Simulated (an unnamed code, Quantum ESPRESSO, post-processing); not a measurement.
# Calculated records

```cif
data_ge
_symmetry_space_group_name_H-M 'P 1'
_symmetry_Int_Tables_number 1
_cell_length_a 7.5000
_cell_length_b 7.5000
_cell_length_c 25.5000
_cell_angle_alpha 90.000
_cell_angle_beta 90.000
_cell_angle_gamma 90.000
_cell_volume 1434.37
loop_
_atom_site_label
_atom_site_type_symbol
_atom_site_fract_x
_atom_site_fract_y
_atom_site_fract_z
_atom_site_occupancy
Ge1 Ge 0.50000 0.50000 0.00000 1
Ge2 Ge 0.50000 0.50000 0.09216 1
Ge3 Ge 0.50000 0.50000 0.18431 1
Ge4 Ge 0.50000 0.50000 0.27647 1
Ge5 Ge 0.50000 0.50000 0.36863 1
Ge6 Ge 0.50000 0.50000 0.53922 1
Ge7 Ge 0.50000 0.50000 0.63137 1
Ge8 Ge 0.50000 0.50000 0.72353 1
Ge9 Ge 0.50000 0.50000 0.81569 1
Ge10 Ge 0.50000 0.50000 0.90784 1
_calc_subject 'Ge chain with one bond drawn out by 2.0 Å: ballistic transmission'
_calc_method 'plane-wave DFT, PBE, GBRV ultrasoft pseudopotentials (and 3 further levels or steps)'
_calc_program 'Quantum ESPRESSO 7.5, the unnamed code and post-processing'
_calc_settings_of_one_run 'cutoff 34 Ry, smearing, Marzari-Vanderbilt smearing, smearing width 0.01 Ry, SCF threshold 1.00e-7 Ry, gbrv-pbe-1.5 potentials, 1×1×3 k-mesh, mpi ranks 2, pools 1, omp threads 1'
_calc_notes 'unnamed code finds a step of 78 meV across the lead’s period inside the junction cell: the lead is too short to be bulk-like, which bears on both codes. pwcond’s lead, cut out of the junction cell, has fewer channels than the unnamed code’s near 0.6 and 0.7 eV, so its T is in doubt there. The geometry is as built, not relaxed, and the leads are short.'
_calc_conductance_from_t_at_the_fermi_level_a_cell '0.173 G₀'
_calc_lead_channels_per_spin '3.00'
_calc_the_same_conductance_by_dft '0.175 G₀'
```

Measured cost of this study's runs, whether or not they are used above (PBE, Ge, 10 atoms), on shared hosts:

| program | run | k-mesh | cutoff | hardware | wall time |
| --- | --- | --- | --- | --- | --- |
| unnamed code | SCF and transmission | 1×1×4 | 420 eV | 2 threads of Arm Neoverse V1 | 50 s |

Each time is that of one step. Some steps read the files of earlier runs, which need not all be listed here.

[Logs are printed without paths, hosts, clocks, repeated set-up lines and the standing remarks that a program may print on its own settings, such as how far it seeks lower states.]

[Hosts, paths, dates, database ids (printed as entryN), source tags and the programs' standing remarks are cut or masked in the printed files.]

[Maps of the electrostatic potential energy from the unnamed code leave out the sawtooth potential of an applied field or a dipole correction, so their vacuum need not be flat; planar profiles and work functions include it.]
